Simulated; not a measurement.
# Is TaSiAu in the AlB2 type a stable metal?

Question: is the lattice of TaSiAu in the AlB2 type stable, and if so, what are its coupling constant and resistivity?

Calculated with an electronic-structure code; DFT PBE, scalar-relativistic, plane waves, PAW; PAW set soft_1.

The structure was built from a prototype and need not be the compound's stable phase.

## Step 1: The starting structure

Symmetry: P-6m2, No. 187, hexagonal system. Conventional cell: a = 3.928 Å, b = 3.928 Å, c = 4.124 Å, α = 90.00°, β = 90.00°, γ = 120.00°. Ta has 6 Au at 3.07 Å and 6 Si at 3.07 Å nearest. Si has 3 Au at 2.27 Å and 6 Ta at 3.07 Å nearest. Nearest to Au lie 3 Si at 2.27 Å and 6 Ta at 3.07 Å. Farther neighbours are not listed.

## Step 2: Relaxing cell and atoms

Lattice constant and positions set the bands and the force constants, so the cell is relaxed first.

Contents of input.yaml:

```yaml
crystal:
  lattice:
    - [3.92803, 0.0, 0.0]
    - [-1.96401, 3.40177, 0.0]
    - [0.0, 0.0, 4.12443]
  atoms:
    - { symbol: Ta, position: [0.0, 0.0, 0.0] }
    - { symbol: Si, position: [0.33333333, 0.66666667, 0.5] }
    - { symbol: Au, position: [0.66666667, 0.33333333, 0.5] }
kpoints:
  mp_grid: { grid: [9, 9, 8] }
hamiltonian:
  xc: pbe
  pseudopotentials: { kind: paw, paw: { folder: soft_1 } }
scf:
  occupations: { method: gaussian, width: 0.1 }
output:
  forces: true
  stress: true
  eigenvalues: true
relax:
  adjacent_minimum: "off"
  f_tol: 0.005
  max_steps: 80
  cell: { stress_tol: 0.05 }
```

Launch:

```
$ dft run input.yaml --threads 4 --pin off --max-ram 12288MiB --backend cpu --events-out ev --progress --plain --runs-dir out
```

Numbers of over 12 decimals in the logs are rounded to 6 here.

What it wrote:

```text
Engine: dft, x86_64-unknown-linux-gnu
Pseudopotentials: kind: paw
Pseudopotential: Ta, paw, valence charge 13, recommended cutoff 420 eV (normal), soft_1/Ta.paw
Pseudopotential: Si, paw, valence charge 4, recommended cutoff 420 eV (normal), soft_1/Si.paw
Pseudopotential: Au, paw, valence charge 19, recommended cutoff 420 eV (normal), soft_1/Au.paw
Functional definition: PBE
  parameter kappa = 0.804
  parameter beta = 0.066725
  exchange = pbe_x(kappa = kappa, mu = beta*pi^2/3)
  correlation = pbe_c(beta = beta)
Crystal: 3 atoms, lattice volume = 55.112 Å³
Basis set: ecut = 420 eV, 1105 PW (Γ), exchange–correlation on 54×54×60 points (8 copies of the dense FFT grid, shifted against one another)
Bands: 22, of which v1, the nominal top of the filled ones, is band 18 counted from 1 (17 counted from 0)
Symmetry: 12 space group operations
Space group: P-6m2 (ITA 187), of the structure as read, at distance tolerance 3.8e-5 Å
k-points: 60 of 648 (time reversal used)
Non-local potential: Ta, projectors of the file, l = 0: 3, l = 1: 2, l = 2: 2, l = 3: 1
Non-local potential: Si, projectors of the file, l = 0: 2, l = 1: 2, l = 2: 1
Non-local potential: Au, projectors of the file, l = 0: 3, l = 1: 2, l = 2: 2, l = 3: 1
PAW form: soft (Blöchl's): semilocal exchange-correlation on the pseudo side does not see the compensation charge
PAW one-centre angular grid: Ta, 590 points (default); XC on 64 Gauss nodes
PAW one-centre angular grid: Si, 110 points (default); XC on 64 Gauss nodes
PAW one-centre angular grid: Au, 590 points (default); XC on 64 Gauss nodes
Initial density: superposition of atomic densities (chi_scale 0.1, normalization cell, long waves kept (reshape's long-wave potential 0.00 eV rms))
Initial wavefunctions: pseudopotential atomic-orbital guess
Functional: x = pbe(κ = 0.804, μ = 0.219515), c = pbe(β = 0.066725)
SCF iter   1: F=—  HF=-23728.171703 eV  |F-HF|=—  |Δ(HF+E_count)|=         —  Δρ=2.47e-1  dr2=6.33e1  ethr=3.10e-3  ⟨swp⟩=5.4  Hψ=5688  notcnv=0
preconditioner: auto → Kerker (q_TF=auto, 2.541 Å⁻¹)  [metal: Δε(μ)=0.028 eV  Ē_g=5.456 eV  σ=0.100 eV  W_gap=0.16  n_scr=20 (ndim 8)  ℏωp=22.4 eV  f_vac=0.000  D(μ)=0.09/eV (n_scr^D=0)]
SCF iter   2: F=—  HF=-23721.861047 eV  |F-HF|=—  |Δ(HF+E_count)|=    6.31e0  Δρ=1.14e-1  dr2=1.51e1  ethr=3.10e-3  ⟨swp⟩=3.0  Hψ=3149  notcnv=0
SCF iter   3: F=—  HF=-23719.685236 eV  |F-HF|=—  |Δ(HF+E_count)|=    2.18e0  Δρ=3.07e-2  dr2=1.38e0  ethr=3.10e-3  ⟨swp⟩=2.9  Hψ=2659  notcnv=0
SCF iter   4: F=—  HF=-23719.399874 eV  |F-HF|=—  |Δ(HF+E_count)|=   2.85e-1  Δρ=4.72e-3  dr2=1.04e-2  ethr=3.10e-3  ⟨swp⟩=2.2  Hψ=2124  notcnv=0
SCF iter   5: F=—  HF=-23719.399153 eV  |F-HF|=—  |Δ(HF+E_count)|=   7.21e-4  Δρ=1.81e-3  dr2=5.21e-3  ethr=2.88e-5  ⟨swp⟩=2.1  Hψ=2333  notcnv=0
SCF iter   6: F=—  HF=-23719.397725 eV  |F-HF|=—  |Δ(HF+E_count)|=   1.43e-3  Δρ=3.15e-4  dr2=5.21e-5  ethr=1.45e-5  ⟨swp⟩=2.0  Hψ=1902  notcnv=0
SCF iter   7: F=—  HF=-23719.397742 eV  |F-HF|=—  |Δ(HF+E_count)|=   1.73e-5  Δρ=7.46e-5  dr2=4.61e-6  ethr=1.45e-7  ⟨swp⟩=2.5  Hψ=2030  notcnv=0
SCF iter   8: F=—  HF=-23719.397742 eV  |F-HF|=—  |Δ(HF+E_count)|=   3.27e-7  Δρ=2.29e-5  dr2=6.08e-7  ethr=1.28e-8  ⟨swp⟩=1.2  Hψ=1425  notcnv=0
SCF iter   9: F=-23719.397742 eV  HF=-23719.397742 eV  |F-HF|=8.99e-10  |Δ(HF+E_count)|=   1.16e-7  Δρ=2.32e-6  dr2=2.90e-9  ethr=2.78e-10  ⟨swp⟩=6.1  Hψ=5673  notcnv=0
SCF 1 converged in 9 iterations: F = -23719.397742 eV  dr2 = 2.90e-9
  greatest PAW one-centre occupation: 1.000 electrons in one spin orbital (limit 2), on the Au atom at site 2 (counted from 0), in its partial waves of l = 0
relax step   1: F+E_penalty+E_count = -23719.39774164 eV  Δ(F+E_penalty+E_count) = +0.000e0 eV  max|allowed force component| = 2.405e-16 eV/Å  Δτ_max = 0.0000 Å  P = -4.753 GPa  Ω = 55.112 Å³  (9 SCF iters, dr2 threshold 1.00e-7 eV, accepted)
Crystal: 3 atoms, lattice volume = 53.157 Å³
Basis set: ecut = 420 eV, 1057 PW (Γ), exchange–correlation on 54×54×60 points (8 copies of the dense FFT grid, shifted against one another)
Initial density: handed on by an earlier stage of this run
Initial wavefunctions: those handed on with the density
iter 1 solved again at ethr=1.50e-4 eV; its pass at ethr=3.10e-3 eV (dr2=5.40e-2 eV) is discarded
SCF iter   1: F=—  HF=-23719.770130 eV  |F-HF|=—  |Δ(HF+E_count)|=         —  Δρ=7.39e-3  dr2=5.36e-2  ethr=1.50e-4  ⟨swp⟩=1.0  Hψ=7163  notcnv=0
preconditioner: auto → Resta (q_TF=auto, 2.557 Å⁻¹)  ε∞=11.2  [insulator: Δε(μ)=0.202 eV  Ē_g=7.131 eV  σ=0.100 eV  W_gap=0.73  n_scr=20 (ndim 8)  ℏωp=22.8 eV  f_vac=0.000  D(μ)=0.28/eV (n_scr^D=0)  ε∞_Penn≈11.2]
SCF iter   2: F=—  HF=-23719.759131 eV  |F-HF|=—  |Δ(HF+E_count)|=   1.10e-2  Δρ=2.85e-3  dr2=3.91e-3  ethr=1.49e-4  ⟨swp⟩=2.0  Hψ=1707  notcnv=0
SCF iter   3: F=—  HF=-23719.758293 eV  |F-HF|=—  |Δ(HF+E_count)|=   8.38e-4  Δρ=1.36e-3  dr2=9.46e-4  ethr=1.08e-5  ⟨swp⟩=1.8  Hψ=1811  notcnv=0
SCF iter   4: F=—  HF=-23719.758018 eV  |F-HF|=—  |Δ(HF+E_count)|=   2.75e-4  Δρ=1.68e-4  dr2=1.72e-5  ethr=2.63e-6  ⟨swp⟩=2.2  Hψ=2149  notcnv=0
SCF iter   5: F=—  HF=-23719.758022 eV  |F-HF|=—  |Δ(HF+E_count)|=   3.52e-6  Δρ=5.04e-5  dr2=1.59e-6  ethr=4.77e-8  ⟨swp⟩=2.0  Hψ=1933  notcnv=0
SCF iter   6: F=-23719.758021 eV  HF=-23719.758021 eV  |F-HF|=2.48e-8  |Δ(HF+E_count)|=   3.25e-7  Δρ=1.31e-5  dr2=9.00e-8  ethr=8.33e-10  ⟨swp⟩=6.0  Hψ=5640  notcnv=0
SCF 2 converged in 6 iterations: F = -23719.758021 eV  dr2 = 9.00e-8
relax step   2: F+E_penalty+E_count = -23719.75802119 eV  Δ(F+E_penalty+E_count) = -3.603e-1 eV  max|allowed force component| = 9.869e-17 eV/Å  Δτ_max = 0.0000 Å  P = -2.400 GPa  Ω = 53.157 Å³  energy of the carried Pulay correction = +3.834e-4 eV  (6 SCF iters, dr2 threshold 3.00e-7 eV, accepted)
Crystal: 3 atoms, lattice volume = 51.627 Å³
Basis set: ecut = 420 eV, 997 PW (Γ), exchange–correlation on 54×54×60 points (8 copies of the dense FFT grid, shifted against one another)
iter 1 solved again at ethr=1.33e-4 eV; its pass at ethr=3.10e-3 eV (dr2=4.78e-2 eV) is discarded
SCF iter   1: F=—  HF=-23720.029592 eV  |F-HF|=—  |Δ(HF+E_count)|=         —  Δρ=7.23e-3  dr2=4.77e-2  ethr=1.33e-4  ⟨swp⟩=1.0  Hψ=7172  notcnv=0
preconditioner: auto → Kerker (q_TF=auto, 2.569 Å⁻¹)  [metal: Δε(μ)=0.084 eV  Ē_g=7.242 eV  σ=0.100 eV  W_gap=0.41  n_scr=20 (ndim 8)  ℏωp=23.1 eV  f_vac=0.000  D(μ)=0.38/eV (n_scr^D=0)]
SCF iter   2: F=—  HF=-23720.020033 eV  |F-HF|=—  |Δ(HF+E_count)|=   9.56e-3  Δρ=3.35e-3  dr2=7.97e-3  ethr=1.32e-4  ⟨swp⟩=2.0  Hψ=1457  notcnv=0
SCF iter   3: F=—  HF=-23720.017913 eV  |F-HF|=—  |Δ(HF+E_count)|=   2.12e-3  Δρ=1.19e-3  dr2=1.19e-3  ethr=2.21e-5  ⟨swp⟩=2.3  Hψ=1673  notcnv=0
SCF iter   4: F=—  HF=-23720.017508 eV  |F-HF|=—  |Δ(HF+E_count)|=   4.04e-4  Δρ=2.53e-4  dr2=5.45e-5  ethr=3.30e-6  ⟨swp⟩=2.1  Hψ=1890  notcnv=0
SCF iter   5: F=—  HF=-23720.017513 eV  |F-HF|=—  |Δ(HF+E_count)|=   5.21e-6  Δρ=7.05e-5  dr2=3.02e-6  ethr=1.51e-7  ⟨swp⟩=2.1  Hψ=1794  notcnv=0
SCF iter   6: F=-23720.017513 eV  HF=-23720.017513 eV  |F-HF|=3.00e-8  |Δ(HF+E_count)|=   4.21e-7  Δρ=1.51e-5  dr2=1.30e-7  ethr=8.33e-10  ⟨swp⟩=6.0  Hψ=5624  notcnv=0
SCF 3 converged in 6 iterations: F = -23720.017513 eV  dr2 = 1.30e-7
relax step   3: F+E_penalty+E_count = -23720.01751299 eV  Δ(F+E_penalty+E_count) = -2.595e-1 eV  max|allowed force component| = 2.035e-16 eV/Å  Δτ_max = 0.0000 Å  P = -0.646 GPa  Ω = 51.627 Å³  energy of the carried Pulay correction = +6.861e-4 eV  (6 SCF iters, dr2 threshold 3.00e-7 eV, accepted)
[...]
relax step   4: F+E_penalty+E_count = -23720.14505242 eV  Δ(F+E_penalty+E_count) = -1.275e-1 eV  max|allowed force component| = 2.097e-16 eV/Å  Δτ_max = 0.0000 Å  P = +1.156 GPa  Ω = 50.304 Å³  energy of the carried Pulay correction = +9.506e-4 eV  (6 SCF iters, dr2 threshold 3.00e-7 eV, accepted)
[...]
relax step   5: F+E_penalty+E_count = -23720.15799323 eV  Δ(F+E_penalty+E_count) = -1.294e-2 eV  max|allowed force component| = 2.097e-16 eV/Å  Δτ_max = 0.0000 Å  P = +0.242 GPa  Ω = 50.289 Å³  energy of the carried Pulay correction = +9.411e-4 eV  (6 SCF iters, dr2 threshold 3.00e-7 eV, accepted)
[...]
relax step   6: F+E_penalty+E_count = -23720.15813837 eV  Δ(F+E_penalty+E_count) = -1.451e-4 eV  max|allowed force component| = 1.295e-16 eV/Å  Δτ_max = 0.0000 Å  P = -0.016 GPa  Ω = 50.335 Å³  energy of the carried Pulay correction = +9.294e-4 eV  (4 SCF iters, dr2 threshold 3.00e-7 eV, accepted)
[...]
relax step   7: F+E_penalty+E_count = -23720.15797934 eV  Δ(F+E_penalty+E_count) = +1.590e-4 eV  max|allowed force component| = 8.635e-17 eV/Å  Δτ_max = 0.0000 Å  P = -0.025 GPa  Ω = 50.335 Å³  stress off target by 5.99e-2 GPa  SCF on the basis re-selected at this cell (its energy is not comparable with the rows above)  (6 SCF iters)
[...]
relax step   8: F+E_penalty+E_count = -23720.15798511 eV  Δ(F+E_penalty+E_count) = -5.769e-6 eV  max|allowed force component| = 1.727e-16 eV/Å  Δτ_max = 0.0000 Å  P = +0.001 GPa  Ω = 50.324 Å³  energy of the carried Pulay correction = +2.088e-6 eV  (5 SCF iters, dr2 threshold 8.96e-9 eV, accepted)
iter 1 solved again at ethr=2.17e-7 eV; its pass at ethr=3.10e-3 eV (dr2=7.81e-5 eV) is discarded
SCF iter   1: F=—  HF=-23720.157993 eV  |F-HF|=—  |Δ(HF+E_count)|=         —  Δρ=1.94e-6  dr2=1.24e-9  ethr=2.17e-7  ⟨swp⟩=3.0  Hψ=8936  notcnv=0
eigensolver tolerance schedule: the retry pair's looser diagonalisation over-reported the residual by 62819.07 of it (diagonalisation noise at an unbounded share of the residual, at the tolerance the schedule requests for it); recorded, not acted on — ethr = c·dr2/N_el stays at c = 1.0e-1
preconditioner: auto → Kerker (q_TF=auto, 2.580 Å⁻¹)  [metal: Δε(μ)=0.103 eV  Ē_g=7.336 eV  σ=0.100 eV  W_gap=0.48  n_scr=20 (ndim 8)  ℏωp=23.4 eV  f_vac=0.000  D(μ)=0.75/eV (n_scr^D=0)]
SCF iter   2: F=—  HF=-23720.157982 eV  |F-HF|=—  |Δ(HF+E_count)|=   1.09e-5  Δρ=1.02e-6  dr2=3.89e-10  ethr=3.45e-12  ⟨swp⟩=3.3  Hψ=3298  notcnv=0
SCF iter   3: F=—  HF=-23720.157982 eV  |F-HF|=—  |Δ(HF+E_count)|=  3.64e-11  Δρ=5.78e-7  dr2=1.58e-10  ethr=1.08e-12  ⟨swp⟩=1.0  Hψ=1320  notcnv=0
SCF iter   4: F=-23720.157982 eV  HF=-23720.157982 eV  |F-HF|=3.64e-12  |Δ(HF+E_count)|=  2.91e-11  Δρ=1.12e-7  dr2=1.01e-11  ethr=1.00e-12  ⟨swp⟩=4.9  Hψ=5882  notcnv=0
SCF 9 converged in 4 iterations: F = -23720.157982 eV  dr2 = 1.01e-11
relax step   9: F+E_penalty+E_count = -23720.15798170 eV  Δ(F+E_penalty+E_count) = +3.413e-6 eV  max|allowed force component| = 1.974e-16 eV/Å  Δτ_max = 0.0000 Å  P = +0.001 GPa  Ω = 50.324 Å³  stress off target by 1.07e-3 GPa  SCF on the basis re-selected at this cell (its energy is not comparable with the rows above)  (4 SCF iters)
basis re-selected at this cell: Δ(F+E_penalty+E_count) = +3.413e-6 eV, ΔP = +0.000 GPa vs the last step (what re-selecting the basis moved, of the pressure what is left beyond the Pulay correction that the steps carried, after the strain that the cell walked since its last selection, with what the two solves' SCF thresholds leave and, on support functions, any second-order correction that the steps lacked; it is no m [...]
SCF converged after 4 iterations
Free energy (F): -23720.157982 eV
Harris-Foulkes:  -23720.157982 eV  (|F-HF|=3.64e-12)
Internal energy: -23720.154223 eV  (E = F + TS)
E sigma→0 (E₀):  -23720.156102 eV
Entropy (-TS):   -0.003759 eV (-1.253 meV/atom)
Fermi energy:    17.609994 eV
--- Per-component energies (eV) ---
  E_band       = -395.232515
  E_kinetic    = 1010.447296
  E_local      = -2956.503311  (includes V_loc(G=0)·N_el)
  E_nonlocal   = 104.427123
  E_hartree    = 1243.821804
  E_xc         = -594.385339
  E_vxc        = -545.029801  (∫ρ·V_xc dr)
  E_paw        = -18544.821986  (= ΣΔE_a)
  E_vpaw       = -496.219183  (= ΣTr[D̂ρ^β])
  E_aug_tail   = 0.001697  (compensation charges beyond the density's cutoff)
  E_ewald      = -3983.141506
  E_smearing   = -0.003759  (= −TS)
  E_closure    = 0.000000  (closes the sum)
  Σ components = -23720.157982   (vs F -23720.157982, Δ=0.00e0)
--- Forces (eV/Å), atoms counted from 1 ---
  atom   1  Ta    -0.00000000     0.00000000    -0.00000000
  atom   2  Si    -0.00000000     0.00000000    -0.00000000
  atom   3  Au     0.00000000    -0.00000000     0.00000000
  max |Σ_I F_I| component: 1.48e-16 eV/Å
--- Stress (GPa, compression-positive) ---
        0.001072       0.000000       0.000000
        0.000000       0.001072      -0.000000
        0.000000      -0.000000      -0.000336
  P = ⅓ Tr σ = 0.0006 GPa (0.006 kbar)
--- Band table (eV; the first three rows and the last of 60) ---
  k-point 0: bands = [... 14 lower, 15.3600, 15.3600, 15.7067, 18.0508, 18.5001, 18.5001, 19.5594, 21.6175]
  k-point 1: bands = [... 14 lower, 15.5505, 15.5505, 15.7455, 17.2615, 18.3074, 18.3074, 19.6752, 22.0956]
  k-point 2: bands = [... 14 lower, 14.7480, 16.0732, 16.0732, 17.5226, 18.0212, 18.0212, 19.9111, 21.4423]
  k-point 59: bands = [... 14 lower, 13.3752, 14.0617, 14.5374, 15.4704, 18.9353, 19.5801, 20.3054, 20.5002]
--- Relaxed structure (7 steps of the walk, 7 accepted, 2 SCFs on fresh bases) ---
  F+E_penalty+E_count = -23720.15798170 eV   max|allowed force component| = 1.974e-16 eV/Å   (the final SCF, on the basis selected at the relaxed cell)
  cell:  # Å, volume = 50.3240 Å³
    - [4.103629, -3.0158024726069483e-6, 0]
    - [-2.051812, 3.553848, -7.468100539250483e-18]
    - [0, -9.054588577234448e-18, 3.450710]
  atoms:
    - { symbol: Ta, position: [0, 0, 0] }
    - { symbol: Si, position: [0.333333, 0.666667, 0.5] }
    - { symbol: Au, position: [0.666667, 0.333333, 0.5] }
```

Run time: 5.7 s. Hardware: 4 threads of AMD EPYC 9B45 (Zen 5), shared host; peak memory 0.5 GiB; 20 s of CPU time.

Step by step:

```csv
step,energy less that of the first step (eV),largest force component (eV/Å),pressure (GPa),volume (Å³)
1,0.0000,0.0000,-4.75,55.11
2,-0.3603,0.0000,-2.40,53.16
3,-0.6198,0.0000,-0.65,51.63
4,-0.7473,0.0000,1.16,50.30
5,-0.7603,0.0000,0.24,50.29
6,-0.7604,0.0000,-0.02,50.34
7*,-0.7602,0.0000,-0.03,50.34
8,-0.7602,0.0000,0.00,50.32
9*,-0.7602,0.0000,0.00,50.32
```

Relaxation steps marked * repeat the geometry before them on a plane-wave basis chosen anew for their cell, so energy and pressure can jump there.

Forces are held to the 12 operations that the run works with; a distortion that breaks them can't arise in this run.

```csv
cell as run,before,after,change
a (Å),3.928,4.104,+4.5 %
b (Å),3.928,4.104,+4.5 %
c (Å),4.124,3.451,-16.3 %
volume (Å³/atom),18.37,16.77,-8.7 %
```

The relaxed structure:

```cif
data_structure
_symmetry_space_group_name_H-M 'P 1'
_symmetry_Int_Tables_number 1
_cell_length_a 4.1036
_cell_length_b 4.1036
_cell_length_c 3.4507
_cell_angle_alpha 90.000
_cell_angle_beta 90.000
_cell_angle_gamma 120.000
_cell_volume 50.32
loop_
_atom_site_label
_atom_site_type_symbol
_atom_site_fract_x
_atom_site_fract_y
_atom_site_fract_z
_atom_site_occupancy
Ta1 Ta 0.00000 0.00000 0.00000 1
Si2 Si 0.33333 0.66667 0.50000 1
Au3 Au 0.66667 0.33333 0.50000 1
```

Numbers from this step:

| Property | Result |
| --- | --- |
| pressure | 6.02e-4 GPa |
| volume per atom | 16.77 Å³/atom |
| metallic on mesh | yes |
| gap on the k-mesh | 0 eV |

The largest force is now zero by symmetry and the largest stress component 0.0011 GPa.

## Step 3: Relaxation

The cell moved far, so the relaxation is started again from the new cell to confirm it.

input.yaml, the sections that differ from step 2:

```yaml
crystal:
  lattice:
    - [4.103628823, -3.0158e-06, 0.0]
    - [-2.0518117997, 3.5538483163, 0.0]
    - [0.0, 0.0, 3.4507100164]
  atoms:
    - { symbol: Ta, position: [0.0, 0.0, 0.0] }
    - { symbol: Si, position: [0.3333333333, 0.6666666667, 0.5] }
    - { symbol: Au, position: [0.6666666667, 0.3333333333, 0.5] }
# kpoints, hamiltonian, scf, output, relax: as in step 2
```

What it wrote:

```text
[the first part of the log is left out]
  E_vxc        = -545.029798  (∫ρ·V_xc dr)
  E_paw        = -18544.821992  (= ΣΔE_a)
  E_vpaw       = -496.219192  (= ΣTr[D̂ρ^β])
  E_aug_tail   = 0.001697  (compensation charges beyond the density's cutoff)
  E_ewald      = -3983.141506
  E_smearing   = -0.003759  (= −TS)
  E_closure    = 0.000000  (closes the sum)
  Σ components = -23720.157982   (vs F -23720.157982, Δ=0.00e0)
[...]
--- Stress (GPa, compression-positive) ---
        0.001068       0.000000       0.000000
        0.000000       0.001068       0.000000
        0.000000       0.000000      -0.000319
  P = ⅓ Tr σ = 0.0006 GPa (0.006 kbar)
--- Band table (eV; the first three rows and the last of 60) ---
[...]
--- Relaxed structure (1 steps of the walk, 1 accepted, 1 SCFs on fresh bases) ---
[...]
cell:  # Å, volume = 50.3240 Å³
    - [4.103629, -3.0158234330175905e-6, 0.0]
    - [-2.051812, 3.553848, 0.0]
    - [0.0, 0.0, 3.4507100164]
  atoms:
    - { symbol: Ta, position: [0.0, 0.0, 0.0] }
    - { symbol: Si, position: [0.333333, 0.666667, 0.500000] }
    - { symbol: Au, position: [0.666667, 0.333333, 0.500000] }
```

Run time: 1.4 s. Hardware: 4 threads; peak memory 0.49 GiB.

Little changed from the start: no atom moved by 0.005 Å and no cell edge by 0.1 %.

This step gave:

| Item | Value |
| --- | --- |
| pressure | 6.06e-4 GPa |

The largest force is now zero by symmetry and the largest stress component 0.0011 GPa.

## Step 4: Relaxing tightly for phonons

No force is left; the cell is relaxed once more with another smearing and tight thresholds.

Changes to input.yaml since step 3:

```diff
@@ -15,3 +15,3 @@
 scf:
-  occupations: { method: gaussian, width: 0.1 }
+  occupations: { method: methfessel_paxton, width: 0.2 }
 output:
@@ -22,4 +22,4 @@
   adjacent_minimum: "off"
-  f_tol: 0.005
-  max_steps: 80
-  cell: { stress_tol: 0.05 }
+  f_tol: 0.001
+  max_steps: 60
+  cell: { stress_tol: 0.01 }
```

What it wrote:

```text
[the first part of the log is left out]
  E_vxc        = -545.033060  (∫ρ·V_xc dr)
  E_paw        = -18544.819519  (= ΣΔE_a)
  E_vpaw       = -496.215391  (= ΣTr[D̂ρ^β])
  E_aug_tail   = 0.001697  (compensation charges beyond the density's cutoff)
  E_ewald      = -3983.232273
  E_smearing   = 0.001649  (= −TS)
  E_closure    = 0.000000  (closes the sum)
  Σ components = -23720.155921   (vs F -23720.155921, Δ=0.00e0)
[...]
--- Stress (GPa, compression-positive) ---
       -0.000104      -0.000000       0.000000
       -0.000000      -0.000104      -0.000000
        0.000000      -0.000000       0.001340
  P = ⅓ Tr σ = 0.0004 GPa (0.004 kbar)
--- Band table (eV; the first three rows and the last of 60) ---
[...]
--- Relaxed structure (3 steps of the walk, 3 accepted, 1 SCFs on fresh bases) ---
[...]
cell:  # Å, volume = 50.3205 Å³
    - [4.103380, -3.0156406327185838e-6, 0.0]
    - [-2.051687, 3.553633, 0.0]
    - [0.0, 0.0, 3.450888]
  atoms:
    - { symbol: Ta, position: [0, 0, 0.0] }
    - { symbol: Si, position: [0.333333, 0.666667, 0.500000] }
    - { symbol: Au, position: [0.666667, 0.333333, 0.500000] }
```

The job ended after 2.4 s (4 threads; peak memory 0.5 GiB).

Little changed from the start: no atom moved by 0.005 Å and no cell edge by 0.1 %.

Numbers from this step:

| Property | Result |
| --- | --- |
| pressure | 3.77e-4 GPa |

The largest force is now zero by symmetry and the largest stress component 0.0013 GPa, small enough for phonons.

(Continued in part 2 of 3.)

[Logs are printed without paths, hosts, clocks, repeated set-up lines and the standing remarks that a program may print on its own settings, such as how far it seeks lower states.]

[Hosts, paths, dates, database ids (printed as entryN), source tags and the programs' standing remarks are cut or masked in the printed files.]
